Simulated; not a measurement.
Entries from a set of simulations; values are calculated unless marked as measured.

```cif
data_kmn6al
_symmetry_space_group_name_H-M 'Amm2'
_symmetry_Int_Tables_number 38
_cell_length_a 4.0063
_cell_length_b 6.6556
_cell_length_c 8.6803
_cell_angle_alpha 90.000
_cell_angle_beta 90.000
_cell_angle_gamma 90.000
_cell_volume 231.46
loop_
_atom_site_label
_atom_site_type_symbol
_atom_site_symmetry_multiplicity
_atom_site_Wyckoff_symbol
_atom_site_fract_x
_atom_site_fract_y
_atom_site_fract_z
_atom_site_occupancy
Mn1 Mn 2 b 0.50000 0.50000 0.58759 1
Mn2 Mn 4 e 0.50000 0.71527 0.86643 1
Mn3 Mn 2 a 0.00000 0.50000 0.86986 1
Mn4 Mn 4 d 0.00000 0.80687 0.14767 1
K1 K 2 b 0.50000 0.50000 0.13321 1
Al1 Al 2 a 0.00000 0.50000 0.38734 1
_calc_subject 'KMn6Al, from a guessed structure to a relaxed one'
_calc_method 'DFT, PBEsol, plane-wave PAW, files of the set soft_1, scalar-relativistic, ferromagnetic start, cell and ions relaxed at zero pressure; PAW set soft_1'
_calc_program 'unnamed code'
_calc_settings 'cutoff 420 eV, 6×5×5 k-mesh, Fermi-Dirac occupations, smearing width 0.05 eV, collinear spin, PAW set soft 1, starting moments 4 4 4 4 4 4 0 0 μB'
_calc_cost '1 run, 11 min in all on 4 threads of Arm Neoverse V2, shared host (the runs of this entry)'
_calc_notes 'In doubt: warnings of the run leave room for a lower electronic state, so energies may not be the lowest and differences between runs may mislead. The run is spin-polarised, with a total moment of 5.88 μB a cell (absolute 16.40). The program’s warnings: other magnetic order and seeded moment not kept. The program estimates, without running it, that another magnetic order lies lower than the one relaxed here.'
_calc_space_group_relaxed 'Amm2'
_calc_conventional_cell 'a = 4.006, b = 6.656, c = 8.680 Å; α = 90.0°, β = 90.0°, γ = 90.0°'
_calc_volume_per_atom '14.47 Å³ (guess 18.67)'
_calc_total_moment '5.88 μB in the cell of 8 atoms'
```

[Logs are printed without paths, hosts, clocks, repeated set-up lines and the standing remarks that a program may print on its own settings, such as how far it seeks lower states.]

[Hosts, paths, dates, database ids (printed as entryN), source tags and the programs' standing remarks are cut or masked in the printed files.]
